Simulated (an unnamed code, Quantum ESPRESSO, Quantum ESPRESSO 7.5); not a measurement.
# 1T-ZnCl2, 1 layer: capacitance across a vacuum gap

Aim: potential against charge for 1T-ZnCl2, 1 layer facing a metal electrode, and the capacitance that follows.

Method: plane-wave DFT, LDA, GBRV ultrasoft pseudopotentials (geometry by the unnamed code with PAW datasets; geometry under PBE), in Quantum ESPRESSO 7.5.

## Step 1: Starting point

The cell holds 3 atoms: 2 Cl and 1 Zn. Cell: a = 3.064 Å, b = 3.064 Å, c = 18.612 Å, α = 90.0°, β = 90.0°, γ = 120.0°. It derives from ZnCl2. Vacuum lies along c.

This sheet is a model structure: its symmetry is held, and its stability is not tested here.

## Step 2: Relaxation with the unnamed code

The geometry comes first, from a plane-wave PAW code, so that the later runs on this slab share one structure.

input.yaml

```yaml
crystal:
  lattice:
    - [3.064394, 0.0, 0.0]
    - [-1.532197, 2.6538430512, 0.0]
    - [0.0, 0.0, 18.6118428776]
  atoms:
    - { symbol: Cl, position: [0.6666666667, 0.3333333333, 0.4298338457] }
    - { symbol: Zn, position: [0.0, 0.0, 0.5] }
    - { symbol: Cl, position: [0.3333333333, 0.6666666667, 0.5701661543] }
kpoints:
  mp_grid: { grid: [12, 12, 1] }
hamiltonian:
  xc: pbe
scf:
  occupations: { method: fermi_dirac, width: 0.05 }
  convergence: { dr2_threshold: 1.0e-08 }
efield:
  axis: 3
  dipole_correction: true
  ramp_position: 0.97
  ramp_width: 0.04
relax:
  f_tol: 0.01
  cell: { fix: [c, alpha, beta] }
output:
  write_potential: true
  write_density: true
  volumetric_format: npy
```

The run is started by

```bash
dft run input.yaml --threads 4 --pin off --max-ram 8192MiB --backend cpu --events-out ev --progress --plain --runs-dir out
```

Numbers of over 12 decimals in the logs are rounded to 6 here.

Log:

```text
Warning: relax.cell: scf.convergence.dr2_threshold = 1e-8 eV is looser than the 3e-10 eV advised for a relaxation that steers and ends on the stress (1e-10 eV for each atom of the cell: 3). What an SCF threshold leaves in a stress goes as its square root, and in the free energy as the threshold itself, and one threshold admits the most on a small cell: [figures from the program's tests cut] Set scf.convergence.dr2_threshold to 3e-10 eV or tighter. The threshold is an SCF's pass mark: one that does not reach it within its budget of iterations ends unconverged, or closes short of it on a stop that the run arms, and scf.convergence.dr2_threshold's page says what that costs each kind of run
Engine: dft, aarch64-unknown-linux-gnu
Pseudopotentials: kind: paw
Pseudopotential: Cl, paw, valence charge 7, recommended cutoff 420 eV (normal), Cl.paw
Pseudopotential: Zn, paw, valence charge 12, recommended cutoff 420 eV (normal), Zn.paw
Functional definition: PBE
  parameter kappa = 0.804
  parameter beta = 0.066725
  exchange = pbe_x(kappa = kappa, mu = beta*pi^2/3)
  correlation = pbe_c(beta = beta)
Crystal: 3 atoms, lattice volume = 151.359 Å³
Basis set: ecut = 420 eV, 2931 PW (Γ), exchange–correlation on 48×48×250 points (8 copies of the dense FFT grid, shifted against one another)
Bands: 17, of which v1, the nominal top of the filled ones, is band 13 counted from 1 (12 counted from 0)
Symmetry: 6 space group operations
k-points: 19 of 144 (time reversal used)
Non-local potential: Cl, projectors of the file, l = 0: 2, l = 1: 2, l = 2: 2
Non-local potential: Zn, projectors of the file, l = 0: 2, l = 1: 2, l = 2: 3, l = 3: 1
PAW form: soft (Blöchl's): semilocal exchange-correlation on the pseudo side does not see the compensation charge
PAW one-centre angular grid: Cl, 110 points (default); XC on 64 Gauss nodes
PAW one-centre angular grid: Zn, 590 points (default); XC on 64 Gauss nodes
Initial density: superposition of atomic densities (neutral atoms: chi_scale 0, normalization atom), corrected by the library's trained network
Initial wavefunctions: pseudopotential atomic-orbital guess
Functional: x = pbe(κ = 0.804, μ = 0.219515), c = pbe(β = 0.066725)
SCF iter   1: F=—  HF=-5479.040526 eV  |F-HF|=—  |Δ(HF+E_count)|=         —  Δρ=3.39e-3  dr2=2.16e-2  ethr=1.77e-3  p=0.000 e·Å  D=4.53e-5 V/Å  ΔV_dip=-0.00 eV  dr2_dipole=3.34e-9  V_vac-E_F(+/−)=3.76/3.76 eV  ⟨swp⟩=10.1  Hψ=2551  notcnv=0
efield: sawtooth ramp at fractional position 0.9700 (set: `efield.ramp_position`, or a place that a band, a saddle search or an elastic batch's reference lends), width 0.0400; the density the first Hamiltonian is built on has a dipole p = 0.000 e·Å; the dipole correction subtracts the counter field D = 4.53e-5 V/Å, which shifts the + side's vacuum level by -0.00 eV against the − side's; the planar-averaged density in the ramp window peaks in size at 7.9e-6 e/Å³
preconditioner: auto → none  [insulator: Δε(μ)=4.676 eV  Ē_g=13.497 eV  σ=0.050 eV  W_gap=1.00  n_scr=12 (ndim 8)  ℏωp=15.4 eV  f_vac=0.677  D(μ)=0.00/eV (n_scr^D=0)  ε∞_Penn≈2.3]
SCF iter   2: F=—  HF=-5479.037654 eV  |F-HF|=—  |Δ(HF+E_count)|=   2.87e-3  Δρ=2.04e-3  dr2=1.33e-2  ethr=8.32e-5  p=0.000 e·Å  D=8.99e-5 V/Å  ΔV_dip=-0.00 eV  dr2_dipole=5.86e-8  V_vac-E_F(+/−)=4.06/4.06 eV  ⟨swp⟩=3.7  Hψ=997  notcnv=0
SCF iter   3: F=—  HF=-5479.033372 eV  |F-HF|=—  |Δ(HF+E_count)|=   4.28e-3  Δρ=5.52e-4  dr2=2.83e-4  ethr=5.10e-5  p=0.000 e·Å  D=9.02e-7 V/Å  ΔV_dip=-0.00 eV  dr2_dipole=1.14e-9  V_vac-E_F(+/−)=3.95/3.95 eV  ⟨swp⟩=2.1  Hψ=583  notcnv=0
SCF iter   4: F=—  HF=-5479.033503 eV  |F-HF|=—  |Δ(HF+E_count)|=   1.31e-4  Δρ=8.00e-5  dr2=1.87e-5  ethr=1.09e-6  p=0.000 e·Å  D=6.61e-5 V/Å  ΔV_dip=-0.00 eV  dr2_dipole=5.36e-8  V_vac-E_F(+/−)=3.98/3.98 eV  ⟨swp⟩=2.5  Hψ=621  notcnv=0
SCF iter   5: F=—  HF=-5479.033511 eV  |F-HF|=—  |Δ(HF+E_count)|=   7.99e-6  Δρ=5.34e-5  dr2=4.39e-6  ethr=7.20e-8  p=-0.000 e·Å  D=-1.54e-4 V/Å  ΔV_dip=0.00 eV  dr2_dipole=2.44e-7  V_vac-E_F(+/−)=3.99/3.99 eV  ⟨swp⟩=2.1  Hψ=575  notcnv=0
SCF iter   6: F=—  HF=-5479.033487 eV  |F-HF|=—  |Δ(HF+E_count)|=   2.41e-5  Δρ=1.26e-5  dr2=5.23e-7  ethr=1.69e-8  p=0.000 e·Å  D=9.99e-5 V/Å  ΔV_dip=-0.00 eV  dr2_dipole=1.24e-7  V_vac-E_F(+/−)=3.99/3.99 eV  ⟨swp⟩=2.0  Hψ=531  notcnv=0
SCF iter   7: F=—  HF=-5479.033487 eV  |F-HF|=—  |Δ(HF+E_count)|=   9.49e-8  Δρ=7.79e-6  dr2=1.46e-7  ethr=2.01e-9  p=-0.000 e·Å  D=-5.92e-5 V/Å  ΔV_dip=0.00 eV  dr2_dipole=3.14e-8  V_vac-E_F(+/−)=3.99/3.99 eV  ⟨swp⟩=2.6  Hψ=604  notcnv=0
SCF iter   8: F=—  HF=-5479.033487 eV  |F-HF|=—  |Δ(HF+E_count)|=   9.94e-8  Δρ=3.58e-6  dr2=2.16e-8  ethr=5.63e-10  p=-0.000 e·Å  D=-2.18e-5 V/Å  ΔV_dip=0.00 eV  dr2_dipole=3.58e-9  V_vac-E_F(+/−)=3.99/3.99 eV  ⟨swp⟩=1.8  Hψ=368  notcnv=0
SCF iter   9: F=-5479.033487 eV  HF=-5479.033487 eV  |F-HF|=1.51e-9  |Δ(HF+E_count)|=   3.56e-8  Δρ=7.75e-7  dr2=4.82e-10  ethr=3.85e-11  p=-0.000 e·Å  D=-7.20e-6 V/Å  ΔV_dip=0.00 eV  dr2_dipole=3.09e-11  V_vac-E_F(+/−)=3.99/3.99 eV  ⟨swp⟩=9.8  Hψ=2385  notcnv=0
SCF 1 converged in 9 iterations: F = -5479.033487 eV  dr2 = 4.82e-10
  greatest PAW one-centre occupation: 0.991 electrons in one spin orbital (limit 2), on the Zn atom at site 1 (counted from 0), in its partial waves of l = 2
relax step   1: F+E_penalty+E_count = -5479.03348715 eV  Δ(F+E_penalty+E_count) = +0.000e0 eV  max|allowed force component| = 3.898e0 eV/Å  Δτ_max = 0.0000 Å  P = +14.018 GPa  Ω = 151.359 Å³  fix = [c, alpha, beta]  reactions: c +10.777 GPa  (9 SCF iters, accepted)
Crystal: 3 atoms, lattice volume = 166.460 Å³
Basis set: ecut = 420 eV, 3291 PW (Γ), exchange–correlation on 48×48×250 points (8 copies of the dense FFT grid, shifted against one another)
Initial density: handed on by an earlier stage of this run
Initial wavefunctions: those handed on with the density
iter 1 solved again at ethr=1.85e-4 eV; its pass at ethr=3.10e-3 eV (dr2=4.80e-2 eV) is discarded
SCF iter   1: F=—  HF=-5480.495417 eV  |F-HF|=—  |Δ(HF+E_count)|=         —  Δρ=4.14e-3  dr2=4.77e-2  ethr=1.85e-4  p=-0.000 e·Å  D=-6.59e-6 V/Å  ΔV_dip=0.00 eV  dr2_dipole=4.05e-11  V_vac-E_F(+/−)=4.33/4.33 eV  ⟨swp⟩=1.4  Hψ=2582  notcnv=0
[...]
relax step   9: F+E_penalty+E_count = -5481.28709881 eV  Δ(F+E_penalty+E_count) = -7.115e-5 eV  max|allowed force component| = 3.376e-4 eV/Å  Δτ_max = 0.0023 Å  P = +0.002 GPa  Ω = 208.985 Å³  energy of the carried Pulay correction = -3.377e-4 eV  fix = [c, alpha, beta]  reactions: c -0.000 GPa  (6 SCF iters, accepted)
Basis set: ecut = 420 eV, 4023 PW (Γ), exchange–correlation on 50×50×250 points (8 copies of the dense FFT grid, shifted against one another)
iter 1 solved again at ethr=1.95e-6 eV; its pass at ethr=3.10e-3 eV (dr2=5.06e-4 eV) is discarded
SCF iter   1: F=—  HF=-5481.285575 eV  |F-HF|=—  |Δ(HF+E_count)|=         —  Δρ=1.11e-4  dr2=6.29e-7  ethr=1.95e-6  p=-0.000 e·Å  D=-3.06e-7 V/Å  ΔV_dip=0.00 eV  dr2_dipole=1.55e-11  V_vac-E_F(+/−)=5.58/5.58 eV  ⟨swp⟩=3.1  Hψ=3103  notcnv=0
efield: sawtooth ramp at fractional position 0.9700 (set: `efield.ramp_position`, or a place that a band, a saddle search or an elastic batch's reference lends), width 0.0400; the density the first Hamiltonian is built on has a dipole p = -0.000 e·Å; the dipole correction subtracts the counter field D = -3.06e-7 V/Å, which shifts the + side's vacuum level by +0.00 eV against the − side's; the planar-averaged density in the ramp window peaks in size at 3.6e-6 e/Å³
eigensolver tolerance schedule: the retry pair's looser diagonalisation over-reported the residual by 803.57 of it (diagonalisation noise at 1.02 of the residual, at the tolerance the schedule requests for it); recorded, not acted on — ethr = c·dr2/N_el stays at c = 1.0e-1
preconditioner: auto → none  [insulator: Δε(μ)=4.471 eV  Ē_g=12.216 eV  σ=0.050 eV  W_gap=1.00  n_scr=10 (ndim 8)  ℏωp=13.1 eV  f_vac=0.676  D(μ)=0.00/eV (n_scr^D=0)  ε∞_Penn≈2.1]
SCF iter   2: F=—  HF=-5481.286762 eV  |F-HF|=—  |Δ(HF+E_count)|=   1.19e-3  Δρ=5.84e-5  dr2=5.15e-7  ethr=2.42e-9  p=0.000 e·Å  D=2.29e-6 V/Å  ΔV_dip=-0.00 eV  dr2_dipole=2.49e-11  V_vac-E_F(+/−)=5.58/5.58 eV  ⟨swp⟩=3.2  Hψ=767  notcnv=0
SCF iter   3: F=—  HF=-5481.287272 eV  |F-HF|=—  |Δ(HF+E_count)|=   5.09e-4  Δρ=2.22e-5  dr2=8.07e-8  ethr=1.98e-9  p=-0.000 e·Å  D=-1.72e-6 V/Å  ΔV_dip=0.00 eV  dr2_dipole=8.08e-11  V_vac-E_F(+/−)=5.58/5.58 eV  ⟨swp⟩=2.3  Hψ=566  notcnv=0
SCF iter   4: F=—  HF=-5481.287433 eV  |F-HF|=—  |Δ(HF+E_count)|=   1.62e-4  Δρ=2.95e-6  dr2=8.19e-9  ethr=3.85e-11  p=0.000 e·Å  D=3.34e-6 V/Å  ΔV_dip=-0.00 eV  dr2_dipole=7.38e-11  V_vac-E_F(+/−)=5.58/5.58 eV  ⟨swp⟩=12.0  Hψ=2997  notcnv=0
iter 5 met the thresholds in force, and the SCF goes on: an eigenvalue changes by 13.25 meV, over its tolerance of 3.16 meV (output.eigenvalues, Limitations)
SCF iter   5: F=-5481.287441 eV  HF=-5481.287438 eV  |F-HF|=3.12e-6  |Δ(HF+E_count)|=   4.77e-6  Δρ=1.42e-6  dr2=6.37e-10  ethr=3.15e-11  p=-0.000 e·Å  D=-5.74e-7 V/Å  ΔV_dip=0.00 eV  dr2_dipole=2.74e-11  V_vac-E_F(+/−)=5.58/5.58 eV  ⟨swp⟩=8.4  Hψ=2467  notcnv=0
SCF iter   6: F=-5481.287441 eV  HF=-5481.287441 eV  |F-HF|=3.53e-7  |Δ(HF+E_count)|=   2.77e-6  Δρ=3.94e-7  dr2=6.78e-10  ethr=2.45e-12  p=0.000 e·Å  D=4.57e-6 V/Å  ΔV_dip=-0.00 eV  dr2_dipole=1.68e-10  V_vac-E_F(+/−)=5.58/5.58 eV  ⟨swp⟩=7.5  Hψ=2349  notcnv=0
SCF 10 converged in 6 iterations: F = -5481.287441 eV  dr2 = 6.78e-10
relax step  10: F+E_penalty+E_count = -5481.28744118 eV  Δ(F+E_penalty+E_count) = -3.424e-4 eV  max|allowed force component| = 4.845e-4 eV/Å  Δτ_max = 0.0000 Å  P = +0.001 GPa  Ω = 208.985 Å³  fix = [c, alpha, beta]  reactions: c -0.001 GPa  stress off target by 2.69e-3 GPa on what of the cell is left free  SCF on the basis re-selected at this cell (its energy is not comparable with the rows above)  (6 SCF iters)
basis re-selected at this cell: Δ(F+E_penalty+E_count) = -3.424e-4 eV, ΔP = -0.000 GPa vs the last step (what re-selecting the basis moved, of the pressure what is left beyond the Pulay correction that the steps carried, after the strain that the cell walked since its last selection, with what the two solves' SCF thresholds leave and, on support functions, any second-order correction that the steps lacked; it is no measure of the basis error at this ecutwfc). The dense FFT grid was sized anew with the basis: this SCF ran on 25×25×125 points, the steps before it on 24×24×125, so part of this shift can come from that change (see relax.cell in the input reference). [rest of the remark cut]
WARN: The input density's exchange-correlation potential varies sharply where the density is thin. Do not read a vacuum level from v_tot or v_xc, or from such a field of the output density. On a cell that repeats whose density bears no net charge and no dipole along the vacuum's axis use v_es (v_loc + v_h of the components); under efield.dipole_correction with no amplitude use v_es + v_field, which holds any external [...]
SCF converged after 6 iterations
an eigenvalue changed by more than its tolerance at an iteration that met the thresholds in force, so the SCF went on 1 time: the last check found none over its tolerance
Free energy (F): -5481.287441 eV
Harris-Foulkes:  -5481.287441 eV  (|F-HF|=3.53e-7)
Internal energy: -5481.287441 eV  (E = F + TS)
E sigma→0 (E₀):  -5481.287441 eV
Fermi energy:    -2.242580 eV
Dipole field:    D = -0.000013 V/Å  (p = -0.000014 e·Å, saw-weighted, corrected)
Work function:   Φ+ = 5.5777 eV   Φ− = 5.5775 eV
Levels:          The Fermi level and band energies are counted from a zero that moves with the ramp; work functions are not
--- Per-component energies (eV) ---
  E_band       = -236.810032
  E_kinetic    = 451.974741
  E_local      = -12858.571567  (includes V_loc(G=0)·N_el)
  E_nonlocal   = 676.595128
  E_hartree    = 6093.285647
  E_xc         = -349.455219
  E_vxc        = -293.529645  (∫ρ·V_xc dr)
  E_paw        = -3151.801506  (= ΣΔE_a)
  E_vpaw       = -399.849832  (= ΣTr[D̂ρ^β])
  E_aug_tail   = -0.000185  (compensation charges beyond the density's cutoff)
  E_efield     = 0.000000  (sawtooth field / dipole correction)
  E_vefield    = 0.000061  (∫n·V_field dr)
  E_ewald      = 3656.685520
  E_smearing   = -0.000000  (= −TS)
  E_closure    = -0.000000  (closes the sum)
  Σ components = -5481.287441   (vs F -5481.287441, Δ=0.00e0)
--- Forces (eV/Å), atoms counted from 1 ---
  atom   1  Cl    -0.00000000     0.00000000     0.00048497
  atom   2  Zn    -0.00000000    -0.00000000    -0.00013069
  atom   3  Cl     0.00000000    -0.00000000    -0.00035281
  max |Σ_I F_I| component: 1.47e-6 eV/Å
--- Stress (GPa, compression-positive) ---
        0.002691       0.000000      -0.000000
        0.000000       0.002691      -0.000000
       -0.000000      -0.000000      -0.000960
  P = ⅓ Tr σ = 0.0015 GPa (0.015 kbar)
--- Band table (eV; the first three rows and the last of 19) ---
  k-point 0: bands = [... 9 lower, -4.9697, -4.9697, -4.5630, -4.5630, -0.0831, 1.9816, 3.0597, 3.0856]
  k-point 1: bands = [... 9 lower, -5.1845, -5.0666, -4.7363, -4.5541, 0.1403, 2.2631, 3.1047, 3.1794]
  k-point 2: bands = [... 9 lower, -5.2989, -5.1727, -5.1121, -4.5563, 0.5708, 2.7302, 3.2585, 3.4736]
  k-point 18: bands = [... 9 lower, -6.9601, -6.6112, -4.9427, -4.9427, 0.8537, 4.3896, 4.3896, 5.7645]
--- Relaxed structure (8 steps of the walk, 8 accepted, 2 SCFs on fresh bases) ---
  F+E_penalty+E_count = -5481.28744118 eV   max|allowed force component| = 4.845e-4 eV/Å   (the final SCF, on the basis selected at the relaxed cell)
  cell:  # Å, volume = 208.9845 Å³
    - [3.600784, 0.0, 0]
    - [-1.800392, 3.118370, 0]
    - [0, 0, 18.6118428776]
  atoms:
    - { symbol: Cl, position: [0.666667, 0.333333, 0.426496] }
    - { symbol: Zn, position: [0, 0, 0.500000] }
    - { symbol: Cl, position: [0.333333, 0.666667, 0.573504] }
```

The job ended after 13 s (4 threads of Arm Neoverse V2, shared host; peak memory 0.47 GiB).

The steps of the relaxation:

```csv
step,energy less that of the first step (eV),largest force component (eV/Å),pressure (GPa),volume (Å³)
1,0.0000,3.8977,14.02,151.36
2,-1.4506,1.5550,6.43,166.46
3,-2.0146,0.5812,2.72,182.47
4,-2.2077,0.2011,0.73,199.01
5,-2.2245,0.0245,0.08,204.65
6,-2.2247,0.0018,-0.01,205.47
7*,-2.2510,0.0064,0.17,205.47
8,-2.2535,0.0017,0.04,208.23
9,-2.2536,0.0003,0.00,208.98
10*,-2.2540,0.0005,0.00,208.98
```

Relaxation steps marked * repeat the geometry before them on a plane-wave basis chosen anew for their cell, so energy and pressure can jump there.

Forces are held to the 6 operations that the run works with; a distortion that breaks them can't arise in this run.

```csv
cell as run,before,after,change
a (Å),3.064,3.601,+17.5 %
b (Å),3.064,3.601,+17.5 %
```

The atoms that moved most (Å, along periodic axes as changes of fractional coordinates times the final cell, across vacuum about the mean position):

```csv
atom,dx,dy,dz,length
Cl1,0.000,0.000,-0.062,0.062
Cl3,0.000,0.000,0.062,0.062
```

The relaxed structure:

```cif
data_structure
_symmetry_space_group_name_H-M 'P 1'
_symmetry_Int_Tables_number 1
_cell_length_a 3.6008
_cell_length_b 3.6008
_cell_length_c 18.6118
_cell_angle_alpha 90.000
_cell_angle_beta 90.000
_cell_angle_gamma 120.000
_cell_volume 208.98
loop_
_atom_site_label
_atom_site_type_symbol
_atom_site_fract_x
_atom_site_fract_y
_atom_site_fract_z
_atom_site_occupancy
Cl1 Cl 0.66667 0.33333 0.42650 1
Zn2 Zn 0.00000 0.00000 0.50000 1
Cl3 Cl 0.33333 0.66667 0.57350 1
```

Numbers from this step:

```
free energy                                                      : -5481.2874 eV
Fermi energy                                                     : -2.243 eV
gap by band count                                                : 4.471 eV
symmetry operations                                              : 6
dipole along the normal                                          : -1.44e-5 e·Å
vacuum level at the upper face over a Fermi level inside the gap : 5.578 eV
vacuum level at the lower face over a Fermi level inside the gap : 5.577 eV
```

(Continued in part 2 of 5.)

[Logs are printed without paths, hosts, clocks, repeated set-up lines and the standing remarks that a program may print on its own settings, such as how far it seeks lower states.]

[Hosts, paths, dates, database ids (printed as entryN), source tags and the programs' standing remarks are cut or masked in the printed files.]

[Maps of the electrostatic potential energy from the unnamed code leave out the sawtooth potential of an applied field or a dipole correction, so their vacuum need not be flat; planar profiles and work functions include it.]
